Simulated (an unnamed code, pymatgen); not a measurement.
## Powder pattern of KLiBrF

Space group P4/nmm (no. 129, origin choice 1), a = 4.3046 Å, c = 9.4098 Å.

| site | atom | x | y | z |
| --- | --- | --- | --- | --- |
| 2c | Br | 1/2 | 0 | 0.3330 |
| 2c | K | 1/2 | 0 | 0.7062 |
| 2a | F | 1/2 | 1/2 | 0 |
| 2c | Li | 0 | 1/2 | 0.9522 |

A made-up structure: cell and coordinates come from a PBE relaxation of a made-up starting structure.

Give the powder pattern for Co Kα1 X-rays, λ = 1.78896 Å, 2θ from 5° to 80° (lines of intensity 1 or more; isotropic B of 0.85 Å² (Br), 0.78 Å² (K), 1.26 Å² (F) and 1.4 Å² (Li)).

```tsv
2θ (°)	d (Å)	I	hkl
10.909	9.4098	41.8	001
21.919	4.7049	36.3	002
26.419	3.9144	35.3	101
32.717	3.1759	41.2	102
33.139	3.1366	85.7	003
34.180	3.0438	100.0	110
35.981	2.8960	66.8	111
40.975	2.5556	84.5	112
41.324	2.5350	9.5	103
48.346	2.1844	56.0	113
49.114	2.1523	61.7	200
50.470	2.0981	4.3	201
51.356	2.0643	8.4	104
54.390	1.9572	11.7	202
56.624	1.8860	9.2	211
56.757	1.8820	3.5	005
57.444	1.8613	5.3	114
60.270	1.7817	13.9	212
60.534	1.7747	51.2	203
62.495	1.7244	14.5	105
66.075	1.6407	3.9	213
67.946	1.6007	18.7	115
69.550	1.5683	4.8	006
71.994	1.5219	17.1	220
73.079	1.5024	1.6	221
73.797	1.4898	5.8	214
74.750	1.4735	2.6	106
76.301	1.4480	4.2	222
78.189	1.4185	1.8	301
78.302	1.4167	5.3	205
79.824	1.3941	6.1	116
```

The strongest lines are 110 at 34.18°, 003 at 33.14° and 112 at 40.98°. Calculated with pymatgen: kinematic powder X-ray diffraction, neutral independent atoms without anomalous dispersion, Lorentz-polarisation factor of an unpolarised beam without monochromator.

Intensity goes as |F|² × multiplicity × Lorentz-polarisation factor, with F = Σ f exp(−B s²) × Σ exp 2πi(hx + ky + lz) over the elements, s = sin θ/λ (f in electrons):

| hkl | s (Å⁻¹) | Br: f·T × phase sum | K: f·T × phase sum | F: f·T × phase sum | Li: f·T × phase sum | abs F | m | LP | I |
| --- | --- | --- | --- | --- | --- | --- | --- | --- | --- |
| 110 | 0.164 | 28.74 × (-2.00) | 14.50 × (-2.00) | 7.07 × (2.00) | 1.78 × (-2.00) | 75.9 | 4 | 20.4 | 100.0 |
| 112 | 0.196 | 27.06 × (1.01) | 13.41 × (1.71) | 6.45 × (2.00) | 1.65 × (-1.65) | 60.3 | 8 | 13.7 | 84.6 |
| 202 | 0.255 | 24.08 × (-1.01) | 11.50 × (-1.71) | 5.30 × (2.00) | 1.47 × (1.65) | 30.8 | 8 | 7.2 | 11.7 |

For 110, |F| is 73 % of what all atoms in phase would give; for 202 it is 36 %.

Q: Which lines appear with neutrons of λ = 1.225 Å between 10° and 60°, and how strong are they (lines of intensity 1 or more; no thermal factor)?

| 2θ (°) | d (Å) | I | hkl |
| --- | --- | --- | --- |
| 14.960 | 4.7049 | 2.6 | 002 |
| 18.004 | 3.9144 | 3.9 | 101 |
| 22.239 | 3.1759 | 20.4 | 102 |
| 22.522 | 3.1366 | 38.3 | 003 |
| 23.218 | 3.0438 | 3.1 | 110 |
| 24.420 | 2.8960 | 94.5 | 111 |
| 27.734 | 2.5556 | 100.0 | 112 |
| 30.184 | 2.3524 | 1.2 | 004 |
| 32.569 | 2.1844 | 2.8 | 113 |
| 33.068 | 2.1523 | 38.3 | 200 |
| 36.474 | 1.9572 | 1.9 | 202 |
| 37.902 | 1.8860 | 1.9 | 211 |
| 38.424 | 1.8613 | 18.5 | 114 |
| 40.214 | 1.7817 | 13.4 | 212 |
| 40.380 | 1.7747 | 51.3 | 203 |
| 41.612 | 1.7244 | 17.9 | 105 |
| 44.995 | 1.6007 | 35.8 | 115 |
| 45.377 | 1.5879 | 2.3 | 204 |
| 45.978 | 1.5683 | 9.1 | 006 |
| 47.464 | 1.5219 | 20.1 | 220 |
| 50.047 | 1.4480 | 1.1 | 222 |
| 53.011 | 1.3724 | 4.2 | 302 |
| 53.145 | 1.3692 | 32.0 | 223 |
| 53.483 | 1.3612 | 1.4 | 310 |
| 54.084 | 1.3472 | 44.9 | 311 |
| 54.149 | 1.3457 | 22.8 | 215 |
| 54.213 | 1.3443 | 1.8 | 007 |
| 55.863 | 1.3076 | 57.5 | 312 |
| 57.024 | 1.2831 | 1.3 | 107 |
| 57.284 | 1.2778 | 1.6 | 224 |
| 57.794 | 1.2675 | 25.0 | 206 |
| 58.748 | 1.2487 | 2.0 | 313 |
| 59.749 | 1.2297 | 2.9 | 117 |

The strongest lines are 112 at 27.73°, 111 at 24.42° and 312 at 55.86°. These are simulated lines (pymatgen; kinematic powder neutron diffraction, constant wavelength, bound coherent scattering lengths of natural elements, Lorentz factor 1/(sin² θ cos θ), nuclear scattering alone).

Intensity goes as |F|² × multiplicity × Lorentz factor, with F = Σ b exp(−B s²) × Σ exp 2πi(hx + ky + lz) over the elements, s = sin θ/λ (b in fm):

| hkl | s (Å⁻¹) | Br: b·T × phase sum | K: b·T × phase sum | F: b·T × phase sum | Li: b·T × phase sum | abs F | m | L | I |
| --- | --- | --- | --- | --- | --- | --- | --- | --- | --- |
| 112 | 0.196 | 6.79 × (1.01) | 3.67 × (1.71) | 5.65 × (2.00) | -1.90 × (-1.65) | 27.5 | 8 | 17.9 | 100.0 |
| 003 | 0.159 | 6.79 × (2.00) | 3.67 × (1.47) | 5.65 × (2.00) | -1.90 × (1.24) | 27.9 | 2 | 26.7 | 38.3 |
| 111 | 0.173 | 6.79 × (1.00) | 3.67 × (0.54) | 5.65 × (2.00) | -1.90 × (-1.91) | 23.7 | 8 | 22.9 | 94.5 |

For 112, |F| is 76 % of what all atoms in phase would give; for 111 it is 66 %.

Scattering powers: Br Z = 35, b = 6.795 fm, K Z = 19, b = 3.67 fm, F Z = 9, b = 5.654 fm and Li Z = 3, b = -1.9 fm. Li scatters neutrons with a negative length.

Measured cost of the runs behind these results (KLiBrF), all on 4 threads of AMD EPYC 7B13 (Zen 3), shared host:

| program | run | level | atoms | k-mesh | cutoff | wall time |
| --- | --- | --- | --- | --- | --- | --- |
| pymatgen | X-ray powder pattern | – | – | – | – | 1.4 s |
| pymatgen | neutron powder pattern | – | – | – | – | 1.4 s |
| unnamed code | cell relaxation | PBE | 8 | 6×6×3 | 420 eV | 16 s |

[Logs are printed without paths, hosts, clocks, repeated set-up lines and the standing remarks that a program may print on its own settings, such as how far it seeks lower states.]

[A formula made up here can match a known compound.]
